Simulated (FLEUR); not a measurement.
## CrRh3: energy against a fixed spin moment

Wanted: E(M) for CrRh3, with its minima.

Main program and level: FLEUR MaX-R8.1; PBEsol; all-electron FLAPW, Dirac cores, scalar-relativistic bands.

### 1. The structure

It takes space group Pm-3m (No. 221, cubic). The conventional cell has a = 3.791 Å, b = 3.791 Å, c = 3.791 Å, α = 90.00°, β = 90.00°, γ = 90.00°. Nearest to Cr lie 12 Rh at 2.68 Å. Nearest to Rh lie 4 Cr at 2.68 Å and 8 Rh at 2.68 Å. Farther neighbours are not listed.

The cell comes from a database of computed structures and need not be the stable phase.

### 2. Unconstrained state

The free run tells which range of moments is worth scanning.

inpgen writes inp.xml from crystal.txt; cutoffs, mixing, functional, smearing and local orbitals are then set in the file. The k list default-1 (kpts.xml, not shown) is a Γ-centred 8×8×8 mesh; where the ranks do not divide the number of points, some are split in two of half the weight.

inp.xml

```
<?xml version="1.0" encoding="UTF-8" standalone="no"?>
<fleurInput fleurInputVersion="0.39">
   <comment>
      CrRh3
   </comment>
   <calculationSetup>
      <cutoffs Kmax="3.6" Gmax="10.8" GmaxXC="10.8" numbands="0"/>
      <scfLoop itmax="90" minDistance="0.00002" maxIterBroyd="15" imix="Anderson" alpha="0.05" precondParam="0.0" spinf="2.0" sdNocoIR="T"/>
      <coreElectrons ctail="T" frcor="F" kcrel="0" coretail_lmax="0"/>
      <xcFunctional name="PBEs" relativisticCorrections="F"/>
      <magnetism jspins="2"/>
      <soc l_soc="F" theta="0.0" phi="0.0" spav="F"/>
      <expertModes spex="0" secvar="F"/>
      <geometryOptimization l_f="F" forcealpha="1.0" forcemix="BFGS" epsdisp="0.00001" epsforce="0.00001"/>
      <ldaU l_linMix="F" mixParam="0.05" spinf="1.0"/>
   </calculationSetup>
   <cell>
      <bzIntegration valenceElectrons="59.0" mode="hist" fermiSmearingEnergy="0.00110248">
         <kPointListSelection listName="default-1"/>
         <xi:include xmlns:xi="http://www.w3.org/2001/XInclude" href="kpts.xml"> </xi:include>
      </bzIntegration>
      <xi:include xmlns:xi="http://www.w3.org/2001/XInclude" href="sym.xml"> </xi:include>
      <bulkLattice scale="1.0">
         <bravaisMatrix>
            <row-1>    7.1631071504005668     0.0000000000000000     0.0000000000000000</row-1>
            <row-2>    0.0000000000000000     7.1631071504005668     0.0000000000000000</row-2>
            <row-3>    0.0000000000000000     0.0000000000000000     7.1631071504005668</row-3>
         </bravaisMatrix>
      </bulkLattice>
   </cell>
   <atomSpecies>
      <species name="Chromium (2.500" element="Cr" atomicNumber="24">
         <mtSphere radius="2.47" gridPoints="817" logIncrement="0.015"/>
         <atomicCutoffs lmax="10" lnonsphr="8"/>
         <electronConfig flipSpins="F">
            <coreConfig>(1s1/2) (2s1/2) (2p1/2) (2p3/2)</coreConfig>
            <valenceConfig>(3s1/2) (3p1/2) (3p3/2) (4s1/2) (3d3/2) (3d5/2)</valenceConfig>
            <stateOccupation state="(4s1/2)" spinUp="0.5" spinDown="0.5"/>
            <stateOccupation state="(3d3/2)" spinUp="1.0" spinDown="1.0"/>
            <stateOccupation state="(3d5/2)" spinUp="2.75" spinDown="0.25"/>
         </electronConfig>
         <energyParameters s="4" p="4" d="3" f="4"/>
         <lo type="SCLO" l="0" n="3" eDeriv="0"/>
         <lo type="SCLO" l="1" n="3" eDeriv="0"/>
      </species>
      <species name="Rhodium (Rh)" element="Rh" atomicNumber="45">
         <mtSphere radius="2.47" gridPoints="817" logIncrement="0.016"/>
         <atomicCutoffs lmax="10" lnonsphr="8"/>
         <electronConfig flipSpins="F">
            <coreConfig>(1s1/2) (2s1/2) (2p1/2) (2p3/2) (3s1/2) (3p1/2) (3p3/2) (4s1/2) (3d3/2) (3d5/2)</coreConfig>
            <valenceConfig>(4p1/2) (4p3/2) (5s1/2) (4d3/2) (4d5/2)</valenceConfig>
            <stateOccupation state="(5s1/2)" spinUp="0.500000" spinDown="0.500000"/>
            <stateOccupation state="(4d3/2)" spinUp="1.600000" spinDown="1.600000"/>
            <stateOccupation state="(4d5/2)" spinUp="2.400000" spinDown="2.400000"/>
         </electronConfig>
         <energyParameters s="5" p="5" d="4" f="4"/>
         <lo type="SCLO" l="1" n="4" eDeriv="0"/>
      </species>
   </atomSpecies>
   <atomGroups>
      <atomGroup species="Chromium (2.500">
         <relPos label="                   1">.0000000000 .0000000000 .0000000000</relPos>
         <force calculate="T" relaxXYZ="TTT"/>
      </atomGroup>
      <atomGroup species="Rhodium (Rh)">
         <relPos label="                   2">.0000000000 1.000/2.000 1.000/2.000</relPos>
         <relPos label="                   3">1.000/2.000 1.000/2.000 .0000000000</relPos>
         <relPos label="                   4">1.000/2.000 .0000000000 1.000/2.000</relPos>
         <force calculate="T" relaxXYZ="TTT"/>
      </atomGroup>
   </atomGroups>
   <output dos="F" band="F" slice="F">
      <bandDOS minEnergy="-.5*Htr" maxEnergy="0.5*Htr" sigma="0.015" storeEVData="T"/>
      <plotting iplot="0" polar="F">
         <plot TwoD="T" vec1="  1.0  0.0  0.0" vec2="  0.0  1.0  0.0" vec3="  0.0  0.0  1.0" zero="  0.0  0.0  0.0" file="plot"/>
      </plotting>
      <moessbauerParams electricFieldGradient="F" isomerShift="F" coreHyperfine="F" valenceHyperfine="F"/>
   </output>
</fleurInput>
```

crystal.txt

```
CrRh3
&input film=F cartesian=F /
3.79055306330  0.00000000000  0.00000000000
0.00000000000  3.79055306330  0.00000000000
0.00000000000  0.00000000000  3.79055306330
1.8897261246
1.0 1.0 1.0

4
24 0.00000000000  0.00000000000  0.00000000000 : 2.500
45 0.00000000000  0.50000000000  0.50000000000
45 0.50000000000  0.50000000000  0.00000000000
45 0.50000000000  0.00000000000  0.50000000000

&kpt div1=8 div2=8 div3=8 gamma=T /
```

Run with:

```bash
> OMP_NUM_THREADS=1 inpgen -f crystal.txt > inpgen.log  # inp.xml is then edited as shown
> OMP_NUM_THREADS=1 mpirun -n 2 fleur_MPI > fleur.log
```

Output:

```text
Welcome to FLEUR        (www.flapw.de)
      MaX-Release 8.1          (www.max-centre.eu)

 ========== k-point set info ==========
 Selected k-point list: default-1
 k-point list type: mesh
 0 x 0 x 0
 Number of k points: 36

 ------------Calculation Setup---------------------------
 Number of MPI-tasks      :            2
 Number of PE/node        :            2
 Number of OMP-threads    :            1
 k-points in parallel     :            2
 pe's per k-point         :            1
 No of k-point loops      :           18
 Eigenvalue solver        :       lapack
 Number of basis functions:          328
 Approximate size of matrices (H+S) per k-point:         0.002 GB
 --------------------------------------------------------
 Iteration:     1   Distance:      38.68493766 me/bohr^3
 Iteration:     2   Distance:      21.33947151 me/bohr^3
 Iteration:     3   Distance:      16.94887267 me/bohr^3
 Iteration:     4   Distance:       6.61916112 me/bohr^3
 Iteration:     5   Distance:       5.94179336 me/bohr^3
 Iteration:     6   Distance:       4.19800034 me/bohr^3
 Iteration:     7   Distance:       1.72810148 me/bohr^3
 Iteration:     8   Distance:       1.22277110 me/bohr^3
 Iteration:     9   Distance:       0.28853749 me/bohr^3
 Iteration:    10   Distance:       0.39932319 me/bohr^3
 Iteration:    11   Distance:       0.10521773 me/bohr^3
 Iteration:    12   Distance:       0.10302934 me/bohr^3
 Iteration:    13   Distance:       0.03914034 me/bohr^3
 Iteration:    14   Distance:       0.02575429 me/bohr^3
 Iteration:    15   Distance:       0.01711475 me/bohr^3
 Iteration:    16   Distance:       0.01794424 me/bohr^3
 Iteration:    17   Distance:       0.01775702 me/bohr^3
 Iteration:    18   Distance:       0.01051173 me/bohr^3
 Iteration:    19   Distance:       0.00456536 me/bohr^3
 Iteration:    20   Distance:       0.00235188 me/bohr^3
 Iteration:    21   Distance:       0.00230975 me/bohr^3
 Iteration:    22   Distance:       0.00053015 me/bohr^3
 Iteration:    23   Distance:       0.00020594 me/bohr^3
 Iteration:    24   Distance:       0.00021774 me/bohr^3
 Iteration:    25   Distance:       0.00008306 me/bohr^3
 Iteration:    26   Distance:       0.00001274 me/bohr^3

 ********************************************************************
 Run finished successfully
 Stop message:
   all done
 ********************************************************************

--- out.xml (last complete iteration) ---
<iteration numberForCurrentRun="   26" overallNumber="   26">
         [... left out ...]
         <bandgap value="0.0000282195" units="eV"/>
         <sumValenceSingleParticleEnergies value="-23.2877973730" units="Htr"/>
         <FermiEnergy value="0.4357977173" units="Htr"/>
         <valenceDensity>
            <mtCharges spin="1">
               <mtCharge atomType="1" total="7.4345347" s="1.2074313" p="3.2168113" d="2.9730343" f="0.0275901"/>
               <mtCharge atomType="2" total="6.8064026" s="0.2030145" p="3.1821815" d="3.3834569" f="0.0288716"/>
            </mtCharges>
            <mtCharges spin="2">
               <mtCharge atomType="1" total="5.5504053" s="1.1908746" p="3.1909779" d="1.1303509" f="0.0282229"/>
               <mtCharge atomType="2" total="7.0203842" s="0.2112723" p="3.1856668" d="3.5900853" f="0.0252855"/>
            </mtCharges>
            <spinDependentCharge spin="1" total="30.1419294" interstitial="2.2881867" mtSpheres="27.8537427"/>
            <spinDependentCharge spin="2" total="28.8580706" interstitial="2.2465127" mtSpheres="26.6115579"/>
            <totalCharge value="59.0000000000"/>
         </valenceDensity>
         [... left out ...]
         <allElectronCharges>
            <spinDependentCharge spin="1" total="80.1419294" interstitial="2.2910109" mtSpheres="77.8509185"/>
            <spinDependentCharge spin="2" total="78.8580706" interstitial="2.2493307" mtSpheres="76.6087399"/>
            <totalCharge value="158.9999999503"/>
         </allElectronCharges>
         <magneticMomentsInMTSpheres units="muBohr">
            <globalMagMoment atomType="1" vec="0.00000   0.00000   1.88413"/>
            <localMagMoment atomType="1" vec="0.00000   0.00000   1.88413"/>
            <globalMagMoment atomType="2" vec="0.00000   0.00000  -0.21398"/>
            <localMagMoment atomType="2" vec="0.00000   0.00000  -0.21398"/>
         </magneticMomentsInMTSpheres>
         <moessbauerParams unitsHFF="kG" unitsIS="e/bohr^3" unitsEFG="Htr/bohr^2">
         </moessbauerParams>
         <totalEnergy value="   -15398.5882209591" units="Htr">
            <sumOfEigenvalues value="    -9161.1972706418">
               <coreElectrons value="-9137.9094732689"/>
               <valenceElectrons value="-23.2877973730"/>
            </sumOfEigenvalues>
            <densityCoulombPotentialIntegral value="-24578.2030076711"/>
            <densityEffectivePotentialIntegral value="-25179.0669659975"/>
            <chargeDenXCDenIntegral value="-457.4138811080"/>
            <FockExchangeEnergyValence value="0.0000000000"/>
            <FockExchangeEnergyCore value="0.0000000000"/>
            <atomTypeDependentContributions atomType="1">
               <electronNucleiInteractionDifferentMTs value="1249.9707858365"/>
               <MadelungTerm value="-10.0435069347"/>
            </atomTypeDependentContributions>
            <atomTypeDependentContributions atomType="2">
               <electronNucleiInteractionDifferentMTs value="17349.1287712964"/>
               <MadelungTerm value="-60.7994673036"/>
            </atomTypeDependentContributions>
            <tkbTimesEntropy value="0.0003770540"/>
            <freeEnergy value="-15398.5885980131"/>
            <extrapolationTo0K value="-15398.5884094861"/>
         </totalEnergy>
         <densityConvergence units="me/bohr^3">
            <chargeDensity spin="1" distance="0.0000052629"/>
            <chargeDensity spin="2" distance="0.0000098796"/>
            <overallChargeDensity distance="0.0000094009"/>
            <spinDensity distance="0.0000127371"/>
         </densityConvergence>
      </iteration>
```

Elapsed: 76 s, on 2 MPI ranks of Arm Neoverse V1, shared host; peak memory 0.17 GiB.

Spin moment in the muffin-tin sphere by atom:

```csv
atom,spin moment in the muffin-tin sphere (μB)
Cr1,1.88
Rh2,-0.21
Rh3,-0.21
Rh4,-0.21
```

This step gave:

```yaml
free_energy: -419016.9420 eV
program_s_band_gap_on_this_mesh_in_a_metal_only_a_level_spacing: 2.82e-5 eV
magnetization: 1.284 μB
final_state: ferromagnetic, with opposed induced moments
```

After 26 cycles the largest moment stands at 1.88 μB.

### 3. No spin polarisation

Edit inp.xml of step 2 so:

```diff
@@ -10,3 +10,3 @@
       <xcFunctional name="PBEs" relativisticCorrections="F"/>
-      <magnetism jspins="2"/>
+      <magnetism jspins="1"/>
       <soc l_soc="F" theta="0.0" phi="0.0" spav="F"/>
@@ -31,3 +31,3 @@
    <atomSpecies>
-      <species name="Chromium (2.500" element="Cr" atomicNumber="24">
+      <species name="Chromium (Cr)" element="Cr" atomicNumber="24">
          <mtSphere radius="2.47" gridPoints="817" logIncrement="0.015"/>
@@ -37,5 +37,5 @@
             <valenceConfig>(3s1/2) (3p1/2) (3p3/2) (4s1/2) (3d3/2) (3d5/2)</valenceConfig>
-            <stateOccupation state="(4s1/2)" spinUp="0.5" spinDown="0.5"/>
-            <stateOccupation state="(3d3/2)" spinUp="1.0" spinDown="1.0"/>
-            <stateOccupation state="(3d5/2)" spinUp="2.75" spinDown="0.25"/>
+            <stateOccupation state="(4s1/2)" spinUp="0.500000" spinDown="0.500000"/>
+            <stateOccupation state="(3d3/2)" spinUp="1.000000" spinDown="1.000000"/>
+            <stateOccupation state="(3d5/2)" spinUp="1.500000" spinDown="1.500000"/>
          </electronConfig>
@@ -60,3 +60,3 @@
    <atomGroups>
-      <atomGroup species="Chromium (2.500">
+      <atomGroup species="Chromium (Cr)">
          <relPos label="                   1">.0000000000 .0000000000 .0000000000</relPos>
```

Edit crystal.txt of step 2 so:

```diff
@@ -9,3 +9,3 @@
 4
-24 0.00000000000  0.00000000000  0.00000000000 : 2.500
+24 0.00000000000  0.00000000000  0.00000000000
 45 0.00000000000  0.50000000000  0.50000000000
```

Output:

```text
[banner, memory and clock lines left out]
Welcome to FLEUR        (www.flapw.de)
      MaX-Release 8.1          (www.max-centre.eu)

 ========== k-point set info ==========
 Selected k-point list: default-1
 k-point list type: mesh
 0 x 0 x 0
 Number of k points: 36

 [... set-up left out ...]
 Iteration:     1   Distance:      38.40468021 me/bohr^3
 Iteration:     2   Distance:      22.10616211 me/bohr^3
 Iteration:     3   Distance:      17.54584267 me/bohr^3
 Iteration:     4   Distance:      25.44623360 me/bohr^3
 Iteration:     5   Distance:       6.16737077 me/bohr^3
 Iteration:     6   Distance:      17.07864453 me/bohr^3
 Iteration:     7   Distance:      10.37094794 me/bohr^3
 Iteration:     8   Distance:       4.94417337 me/bohr^3
[... lines left out ...]
 Iteration:    19   Distance:       0.00153721 me/bohr^3
 Iteration:    20   Distance:       0.00099976 me/bohr^3
 Iteration:    21   Distance:       0.00025410 me/bohr^3
 Iteration:    22   Distance:       0.00006350 me/bohr^3
 Iteration:    23   Distance:       0.00003677 me/bohr^3
 Iteration:    24   Distance:       0.00000697 me/bohr^3

 ********************************************************************
 Run finished successfully
 Stop message:
   all done
 ********************************************************************

--- out.xml (last complete iteration) ---
<iteration numberForCurrentRun="   24" overallNumber="   24">
         [... left out ...]
         <bandgap value="0.0076370571" units="eV"/>
         <sumValenceSingleParticleEnergies value="-23.3686302434" units="Htr"/>
         <FermiEnergy value="0.4405701924" units="Htr"/>
         [... left out ...]
         <totalEnergy value="   -15398.5807556215" units="Htr">
            <sumOfEigenvalues value="    -9161.4699890916">
               <coreElectrons value="-9138.1013588482"/>
               <valenceElectrons value="-23.3686302434"/>
            </sumOfEigenvalues>
         [... left out ...]
            <freeEnergy value="-15398.5814529961"/>
            <extrapolationTo0K value="-15398.5811043088"/>
         </totalEnergy>
         <densityConvergence units="me/bohr^3">
            <chargeDensity spin="1" distance="0.0000069672"/>
         </densityConvergence>
      </iteration>
```

It took 39 s on 2 MPI ranks; peak memory 0.14 GiB.

Numbers from this step:

```
free energy                                                       : -419016.7476 eV
program's band gap on this mesh (in a metal only a level spacing) : 0.007637 eV
final state                                                       : non-magnetic (no spin polarisation)
```

Its energy lies +194.4 meV a cell from the free run's.

### 4. Moment fixed at 1.177 μB

Two Fermi energies hold the total moment; the run starts from the free run's density.

Edit inp.xml of step 3 so:

```diff
@@ -10,3 +10,3 @@
       <xcFunctional name="PBEs" relativisticCorrections="F"/>
-      <magnetism jspins="1"/>
+      <magnetism jspins="2" fixed_moment="1.177"/>
       <soc l_soc="F" theta="0.0" phi="0.0" spav="F"/>
@@ -31,3 +31,3 @@
    <atomSpecies>
-      <species name="Chromium (Cr)" element="Cr" atomicNumber="24">
+      <species name="Chromium (2.500" element="Cr" atomicNumber="24">
          <mtSphere radius="2.47" gridPoints="817" logIncrement="0.015"/>
@@ -37,5 +37,5 @@
             <valenceConfig>(3s1/2) (3p1/2) (3p3/2) (4s1/2) (3d3/2) (3d5/2)</valenceConfig>
-            <stateOccupation state="(4s1/2)" spinUp="0.500000" spinDown="0.500000"/>
-            <stateOccupation state="(3d3/2)" spinUp="1.000000" spinDown="1.000000"/>
-            <stateOccupation state="(3d5/2)" spinUp="1.500000" spinDown="1.500000"/>
+            <stateOccupation state="(4s1/2)" spinUp="0.5" spinDown="0.5"/>
+            <stateOccupation state="(3d3/2)" spinUp="1.0" spinDown="1.0"/>
+            <stateOccupation state="(3d5/2)" spinUp="2.75" spinDown="0.25"/>
          </electronConfig>
@@ -60,3 +60,3 @@
    <atomGroups>
-      <atomGroup species="Chromium (Cr)">
+      <atomGroup species="Chromium (2.500">
          <relPos label="                   1">.0000000000 .0000000000 .0000000000</relPos>
```

Run with:

```bash
> OMP_NUM_THREADS=1 mpirun -n 2 fleur_MPI > fleur.log
```

Output:

```text
[banner, memory and clock lines left out]
Welcome to FLEUR        (www.flapw.de)
      MaX-Release 8.1          (www.max-centre.eu)

 ========== k-point set info ==========
 Selected k-point list: default-1
 k-point list type: mesh
 0 x 0 x 0
 Number of k points: 36

 [... set-up left out ...]
 Iteration:     1   Distance:       0.62066458 me/bohr^3
 Iteration:     2   Distance:       0.56649543 me/bohr^3
 Iteration:     3   Distance:       0.52556042 me/bohr^3
 Iteration:     4   Distance:       0.03891873 me/bohr^3
 Iteration:     5   Distance:       0.02489022 me/bohr^3
 Iteration:     6   Distance:       0.02385270 me/bohr^3
 Iteration:     7   Distance:       0.00358886 me/bohr^3
 Iteration:     8   Distance:       0.00338633 me/bohr^3
[... lines left out ...]
 Iteration:    13   Distance:       0.00015688 me/bohr^3
 Iteration:    14   Distance:       0.00004157 me/bohr^3
 Iteration:    15   Distance:       0.00002745 me/bohr^3
 Iteration:    16   Distance:       0.00002384 me/bohr^3
 Iteration:    17   Distance:       0.00002382 me/bohr^3
 Iteration:    18   Distance:       0.00001606 me/bohr^3

 ********************************************************************
 Run finished successfully
 Stop message:
   all done
 ********************************************************************

--- out.xml (last complete iteration) ---
<iteration numberForCurrentRun="   18" overallNumber="   44">
         [... left out ...]
         <bandgap value="0.0013770390" units="eV"/>
         <sumValenceSingleParticleEnergies value="-11.5242588963" units="Htr"/>
         <bandgap value="0.0044617326" units="eV"/>
         <sumValenceSingleParticleEnergies value="-23.2917625726" units="Htr"/>
         <FermiEnergy value="0.4369450043" units="Htr"/>
         <FixedTotalMoment fermiEnergyUp="0.4350845789" fermiEnergyDown="0.4369450043" units="Htr"/>
         [... left out ...]
         <magneticMomentsInMTSpheres units="muBohr">
            <globalMagMoment atomType="1" vec="0.00000   0.00000   1.85888"/>
            <globalMagMoment atomType="2" vec="0.00000   0.00000  -0.24004"/>
         </magneticMomentsInMTSpheres>
         [... left out ...]
         <totalEnergy value="   -15398.5881688079" units="Htr">
            <sumOfEigenvalues value="    -9161.2026646406">
               <coreElectrons value="-9137.9109020680"/>
               <valenceElectrons value="-23.2917625726"/>
            </sumOfEigenvalues>
         [... left out ...]
            <freeEnergy value="-15398.5885560758"/>
            <extrapolationTo0K value="-15398.5883624418"/>
         </totalEnergy>
         <densityConvergence units="me/bohr^3">
            <chargeDensity spin="1" distance="0.0000088447"/>
            <chargeDensity spin="2" distance="0.0000087181"/>
            <overallChargeDensity distance="0.0000071122"/>
            <spinDensity distance="0.0000160587"/>
         </densityConvergence>
      </iteration>
```

The job ended after 53 s (2 MPI ranks; peak memory 0.17 GiB).

Read from the output:

| Item | Value |
| --- | --- |
| magnetization | 1.177 μB |

Its energy lies +1.1 meV a cell from the free run's.

(Part 1 of 2 ends here.)

[Logs and program files are shortened in this print: banners, set-up blocks, solver, clock and traceback lines can be left out without a mark of their own.]

[Logs are printed without paths, hosts, clocks, repeated set-up lines and the standing remarks that a program may print on its own settings, such as how far it seeks lower states.]

[Hosts, paths, dates, database ids (printed as entryN), source tags and the programs' standing remarks are cut or masked in the printed files.]

[Where a cell is said to come from a database of computed structures, the database is the Materials Project.]
